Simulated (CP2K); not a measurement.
# Core excitations of pyridine, part 2 of 3

Where do the core excitations of pyridine lie (C K edge), and which settings decide that?

CP2K 2026.2; core excitations of pyridine by linear-response TDDFT with core-valence separation.

So far. Step 2 (Relaxing the start structure): The optimisation converged. Bond lengths (Å): C1–C2 1.396, C1–C6 1.396, C2–C3 1.398, C3–N4 1.345, N4–C5 1.345, C5–C6 1.398, C–H 1.090 to 1.093.

## 4. GW2X correction, C K edge

Level of this step: core excitations by linear-response TDDFT with core-valence separation, all-electron GAPW, PBEh(45%), GW2X correction of the core level (CP2K).

Changed: GW2X switched on. The orbitals of the earlier run with this functional and basis are copied in, so most of the SCF is skipped.

Input file run.inp:

```
&GLOBAL
  PROJECT mol
  RUN_TYPE ENERGY
  PRINT_LEVEL LOW
  PREFERRED_DIAG_LIBRARY SCALAPACK
&END GLOBAL
&FORCE_EVAL
  &DFT
    BASIS_SET_FILE_NAME EMSL_BASIS_SETS
    POTENTIAL_FILE_NAME POTENTIAL
    AUTO_BASIS RI_XAS MEDIUM
    CHARGE 0
    &MGRID
      CUTOFF 300
      REL_CUTOFF 50
      NGRIDS 5
    &END MGRID
    &QS
      METHOD GAPW
    &END QS
    &POISSON
      PERIODIC NONE
      PSOLVER WAVELET
    &END POISSON
    &SCF
      SCF_GUESS RESTART
      EPS_SCF 1.0E-07
      MAX_SCF 60
    &END SCF
    &XC
      &XC_FUNCTIONAL
        &HYB_GGA_XC_PBEH
          _BETA 0.45
        &END HYB_GGA_XC_PBEH
      &END XC_FUNCTIONAL
      &HF
        FRACTION 0.45
        &MEMORY
          MAX_MEMORY 6000
        &END MEMORY
      &END HF
    &END XC
    &XAS_TDP
      &DONOR_STATES
        DEFINE_EXCITED BY_INDEX
        ATOM_LIST 1 2 3
        STATE_TYPES 1s 1s 1s
        N_SEARCH 6
        LOCALIZE
      &END DONOR_STATES
      TAMM_DANCOFF T
      N_EXCITED 30
      GRID C 150 200
      &KERNEL
        RI_REGION 3
        &XC_FUNCTIONAL
          &HYB_GGA_XC_PBEH
            _BETA 0.45
          &END HYB_GGA_XC_PBEH
        &END XC_FUNCTIONAL
        &EXACT_EXCHANGE
          FRACTION 0.45
        &END EXACT_EXCHANGE
      &END KERNEL
      &GW2X
      &END GW2X
    &END XAS_TDP
    &LOCALIZE
    &END LOCALIZE
  &END DFT
  &SUBSYS
    &CELL
      ABC 13 13 13
      PERIODIC NONE
    &END CELL
    &TOPOLOGY
      &CENTER_COORDINATES
      &END CENTER_COORDINATES
    &END TOPOLOGY
    &COORD
      C    -0.393634    1.131456    0.021963
      C    -1.280403    0.069620   -0.165841
      C    -0.771715   -1.232532   -0.185889
      N     0.531792   -1.526382   -0.033727
      C     1.371873   -0.491589    0.149846
      C     0.962711    0.844851    0.185702
      H    -0.752874    2.160353    0.041619
      H    -2.348457    0.241681   -0.297048
      H    -1.439222   -2.086141   -0.329720
      H     2.426428   -0.750235    0.276346
      H     1.693501    1.638918    0.336750
    &END COORD
    &KIND C
      BASIS_SET aug-cc-pVDZ
      POTENTIAL ALL
    &END KIND
    &KIND N
      BASIS_SET aug-cc-pVDZ
      POTENTIAL ALL
    &END KIND
    &KIND H
      BASIS_SET aug-cc-pVDZ
      POTENTIAL ALL
    &END KIND
  &END SUBSYS
&END FORCE_EVAL
```

Started as:

```
OMP_NUM_THREADS=4 cp2k.psmp -i run.inp -o run.out
```

Numbers of over 12 decimals in the logs are rounded to 6 here.

Log:

```text
 [... SCF ...]
 Total energy:                                              -248.038835
 [...]
  # Start of calculations for donor state of type 1s for atom   2 of kind C
    The following localized MO(s) have been associated with the donor state(s)
    based on the overlap with the components of a minimal STO basis:
                                             Spin   MO index     overlap(sum)
                                                1          6          0.98052
    The next best overlap for spin 1 is 0.00000 for MO with index    1
    Mulliken population analysis retricted to the associated MO(s) yields:
                                                  Spin  MO index     charge
                                                     1         6      0.979
    - GW2X correction for donor MO with spin  1 and MO index    6:
                             iteration                convergence (eV)
                                     1                       11.140974
                                     2                        2.135872
                                     3                        0.030145
                                     4                        0.000005
      Final GW2X shift for this donor MO (eV):   5.798739
    Calculations done:
    First singlet XAS excitation energy (eV):                287.227063
    Ionization potentials for XPS (GW2X):                    292.179652
  # Start of calculations for donor state of type 1s for atom   3 of kind C
    The following localized MO(s) have been associated with the donor state(s)
    based on the overlap with the components of a minimal STO basis:
                                             Spin   MO index     overlap(sum)
                                                1          3          0.98550
    The next best overlap for spin 1 is 0.00000 for MO with index    1
    Mulliken population analysis retricted to the associated MO(s) yields:
                                                  Spin  MO index     charge
                                                     1         3      0.985
    - GW2X correction for donor MO with spin  1 and MO index    3:
                             iteration                convergence (eV)
[...]
Final GW2X shift for this donor MO (eV):   5.796981
    Calculations done:
    First singlet XAS excitation energy (eV):                287.490237
    Ionization potentials for XPS (GW2X):                    292.853829
  # Computing the RI 3-center Exchange integrals for batch    2(/   2) of 1 atoms of kind: C
  # Start of calculations for donor state of type 1s for atom   1 of kind C
    The following localized MO(s) have been associated with the donor state(s)
    based on the overlap with the components of a minimal STO basis:
                                             Spin   MO index     overlap(sum)
                                                1          4          0.97956
    The next best overlap for spin 1 is 0.00000 for MO with index    1
    Mulliken population analysis retricted to the associated MO(s) yields:
                                                  Spin  MO index     charge
                                                     1         4      0.978
    - GW2X correction for donor MO with spin  1 and MO index    4:
                             iteration                convergence (eV)
[...]
3                        0.028877
                                     4                        0.000005
      Final GW2X shift for this donor MO (eV):   5.869244
    Calculations done:
    First singlet XAS excitation energy (eV):                287.069987
    Ionization potentials for XPS (GW2X):                    292.575417
  !===========================================================================!
  !     End of TDDFPT driven X-rays absorption spectroscopy calculations      !
  !===========================================================================!
 ENERGY| Total FORCE_EVAL ( QS ) energy [hartree]           -246.710171
```

The job ended after 21 s (4 threads of Arm Neoverse V1, shared host; peak memory 2.2 GiB; 62 s of CPU time).

The closing ENERGY line (-246.710 Ha) differs from the SCF total energy (-248.039 Ha); it is printed after the GW2X step and isn't used here.

Against PBEh(45%) in aug-cc-pVDZ, the leading lines move by +5.87 eV (C1, to 287.07), +5.80 eV (C2, to 287.23) and +5.80 eV (C3, to 287.49).

```csv
atom,GW2X shift (eV),core ionisation energy (eV),leading line (eV),term value (eV)
C1,5.87,292.58,287.07,5.51
C2,5.80,292.18,287.23,4.95
C3,5.80,292.85,287.49,5.36
```

## 5. Another functional, C K edge

Changed: functional from PBEh(45%) to PBE0.

Input file run.inp:

```
&GLOBAL
  PROJECT mol
  RUN_TYPE ENERGY
  PRINT_LEVEL LOW
  PREFERRED_DIAG_LIBRARY SCALAPACK
&END GLOBAL
&FORCE_EVAL
  &DFT
    BASIS_SET_FILE_NAME EMSL_BASIS_SETS
    POTENTIAL_FILE_NAME POTENTIAL
    AUTO_BASIS RI_XAS MEDIUM
    CHARGE 0
    &MGRID
      CUTOFF 300
      REL_CUTOFF 50
      NGRIDS 5
    &END MGRID
    &QS
      METHOD GAPW
    &END QS
    &POISSON
      PERIODIC NONE
      PSOLVER WAVELET
    &END POISSON
    &SCF
      SCF_GUESS ATOMIC
      EPS_SCF 1.0E-07
      MAX_SCF 60
    &END SCF
    &XC
      &XC_FUNCTIONAL
        &HYB_GGA_XC_PBEH
        &END HYB_GGA_XC_PBEH
      &END XC_FUNCTIONAL
      &HF
        FRACTION 0.25
        &MEMORY
          MAX_MEMORY 6000
        &END MEMORY
      &END HF
    &END XC
    &XAS_TDP
      &DONOR_STATES
        DEFINE_EXCITED BY_INDEX
        ATOM_LIST 1 2 3
        STATE_TYPES 1s 1s 1s
        N_SEARCH 6
        LOCALIZE
      &END DONOR_STATES
      TAMM_DANCOFF T
      N_EXCITED 30
      GRID C 150 200
      &KERNEL
        RI_REGION 3
        &XC_FUNCTIONAL
          &HYB_GGA_XC_PBEH
          &END HYB_GGA_XC_PBEH
        &END XC_FUNCTIONAL
        &EXACT_EXCHANGE
          FRACTION 0.25
        &END EXACT_EXCHANGE
      &END KERNEL
    &END XAS_TDP
    &LOCALIZE
    &END LOCALIZE
  &END DFT
  &SUBSYS
    &CELL
      ABC 13 13 13
      PERIODIC NONE
    &END CELL
    &TOPOLOGY
      &CENTER_COORDINATES
      &END CENTER_COORDINATES
    &END TOPOLOGY
    &COORD
      C    -0.393634    1.131456    0.021963
      C    -1.280403    0.069620   -0.165841
      C    -0.771715   -1.232532   -0.185889
      N     0.531792   -1.526382   -0.033727
      C     1.371873   -0.491589    0.149846
      C     0.962711    0.844851    0.185702
      H    -0.752874    2.160353    0.041619
      H    -2.348457    0.241681   -0.297048
      H    -1.439222   -2.086141   -0.329720
      H     2.426428   -0.750235    0.276346
      H     1.693501    1.638918    0.336750
    &END COORD
    &KIND C
      BASIS_SET aug-cc-pVDZ
      POTENTIAL ALL
    &END KIND
    &KIND N
      BASIS_SET aug-cc-pVDZ
      POTENTIAL ALL
    &END KIND
    &KIND H
      BASIS_SET aug-cc-pVDZ
      POTENTIAL ALL
    &END KIND
  &END SUBSYS
&END FORCE_EVAL
```

Log:

```text
 [... SCF ...]
 Total energy:                                              -248.018556
 [...]
  # Start of calculations for donor state of type 1s for atom   2 of kind C
    The following localized MO(s) have been associated with the donor state(s)
    based on the overlap with the components of a minimal STO basis:
                                             Spin   MO index     overlap(sum)
                                                1          6          0.97650
[...]
Mulliken population analysis retricted to the associated MO(s) yields:
                                                  Spin  MO index     charge
                                                     1         4      0.973
    Calculations done:
    First singlet XAS excitation energy (eV):                275.661262
  !===========================================================================!
  !     End of TDDFPT driven X-rays absorption spectroscopy calculations      !
  !===========================================================================!
 ENERGY| Total FORCE_EVAL ( QS ) energy [hartree]           -248.018556
```

It took 51 s on 4 threads; peak memory 2.1 GiB.

Against PBEh(45%) in aug-cc-pVDZ, the leading lines move by -5.54 eV (C1, to 275.66), -5.68 eV (C2, to 275.75) and -5.51 eV (C3, to 276.18); the strength of C1's goes from 0.0547 to 0.0415. The next line of C1 over the strength cut lies 2.36 eV higher, against 3.38.

## 6. GW2X on another functional, C K edge

Changed: functional from PBEh(45%) to PBE0 and GW2X switched on. The orbitals of the earlier run with this functional and basis are copied in, so most of the SCF is skipped.

Input file run.inp:

```
&GLOBAL
  PROJECT mol
  RUN_TYPE ENERGY
  PRINT_LEVEL LOW
  PREFERRED_DIAG_LIBRARY SCALAPACK
&END GLOBAL
&FORCE_EVAL
  &DFT
    BASIS_SET_FILE_NAME EMSL_BASIS_SETS
    POTENTIAL_FILE_NAME POTENTIAL
    AUTO_BASIS RI_XAS MEDIUM
    CHARGE 0
    &MGRID
      CUTOFF 300
      REL_CUTOFF 50
      NGRIDS 5
    &END MGRID
    &QS
      METHOD GAPW
    &END QS
    &POISSON
      PERIODIC NONE
      PSOLVER WAVELET
    &END POISSON
    &SCF
      SCF_GUESS RESTART
      EPS_SCF 1.0E-07
      MAX_SCF 60
    &END SCF
    &XC
      &XC_FUNCTIONAL
        &HYB_GGA_XC_PBEH
        &END HYB_GGA_XC_PBEH
      &END XC_FUNCTIONAL
      &HF
        FRACTION 0.25
        &MEMORY
          MAX_MEMORY 6000
        &END MEMORY
      &END HF
    &END XC
    &XAS_TDP
      &DONOR_STATES
        DEFINE_EXCITED BY_INDEX
        ATOM_LIST 1 2 3
        STATE_TYPES 1s 1s 1s
        N_SEARCH 6
        LOCALIZE
      &END DONOR_STATES
      TAMM_DANCOFF T
      N_EXCITED 30
      GRID C 150 200
      &KERNEL
        RI_REGION 3
        &XC_FUNCTIONAL
          &HYB_GGA_XC_PBEH
          &END HYB_GGA_XC_PBEH
        &END XC_FUNCTIONAL
        &EXACT_EXCHANGE
          FRACTION 0.25
        &END EXACT_EXCHANGE
      &END KERNEL
      &GW2X
      &END GW2X
    &END XAS_TDP
    &LOCALIZE
    &END LOCALIZE
  &END DFT
  &SUBSYS
    &CELL
      ABC 13 13 13
      PERIODIC NONE
    &END CELL
    &TOPOLOGY
      &CENTER_COORDINATES
      &END CENTER_COORDINATES
    &END TOPOLOGY
    &COORD
      C    -0.393634    1.131456    0.021963
      C    -1.280403    0.069620   -0.165841
      C    -0.771715   -1.232532   -0.185889
      N     0.531792   -1.526382   -0.033727
      C     1.371873   -0.491589    0.149846
      C     0.962711    0.844851    0.185702
      H    -0.752874    2.160353    0.041619
      H    -2.348457    0.241681   -0.297048
      H    -1.439222   -2.086141   -0.329720
      H     2.426428   -0.750235    0.276346
      H     1.693501    1.638918    0.336750
    &END COORD
    &KIND C
      BASIS_SET aug-cc-pVDZ
      POTENTIAL ALL
    &END KIND
    &KIND N
      BASIS_SET aug-cc-pVDZ
      POTENTIAL ALL
    &END KIND
    &KIND H
      BASIS_SET aug-cc-pVDZ
      POTENTIAL ALL
    &END KIND
  &END SUBSYS
&END FORCE_EVAL
```

Log:

```text
 [... SCF ...]
 Total energy:                                              -248.018556
 [...]
  # Start of calculations for donor state of type 1s for atom   2 of kind C
    The following localized MO(s) have been associated with the donor state(s)
    based on the overlap with the components of a minimal STO basis:
                                             Spin   MO index     overlap(sum)
                                                1          6          0.97650
[...]
4                        0.000005
      Final GW2X shift for this donor MO (eV):  13.119685
    Calculations done:
    First singlet XAS excitation energy (eV):                288.780948
    Ionization potentials for XPS (GW2X):                    292.405581
  !===========================================================================!
  !     End of TDDFPT driven X-rays absorption spectroscopy calculations      !
  !===========================================================================!
 ENERGY| Total FORCE_EVAL ( QS ) energy [hartree]           -246.699072
```

Wall time 21 s (4 threads); peak memory 2.2 GiB.

The closing ENERGY line (-246.699 Ha) differs from the SCF total energy (-248.019 Ha); it is printed after the GW2X step and isn't used here.

Against PBEh(45%) in aug-cc-pVDZ, the leading lines move by +7.58 eV (C1, to 288.78), +7.38 eV (C2, to 288.81) and +7.50 eV (C3, to 289.19). The next line of C1 over the strength cut lies 2.36 eV higher, against 3.38.

```csv
atom,GW2X shift (eV),core ionisation energy (eV),leading line (eV),term value (eV)
C1,13.12,292.41,288.78,3.63
C2,13.05,292.06,288.81,3.25
C3,13.02,292.64,289.19,3.45
```

(Part 2 of 3 ends here.)

[Banner, clock and machine lines of the logs are left out without a mark of their own.]

[Logs are printed without paths, hosts, clocks, repeated set-up lines and the standing remarks that a program may print on its own settings, such as how far it seeks lower states.]

[Hosts, paths, dates, database ids (printed as entryN), source tags and the programs' standing remarks are cut or masked in the printed files.]
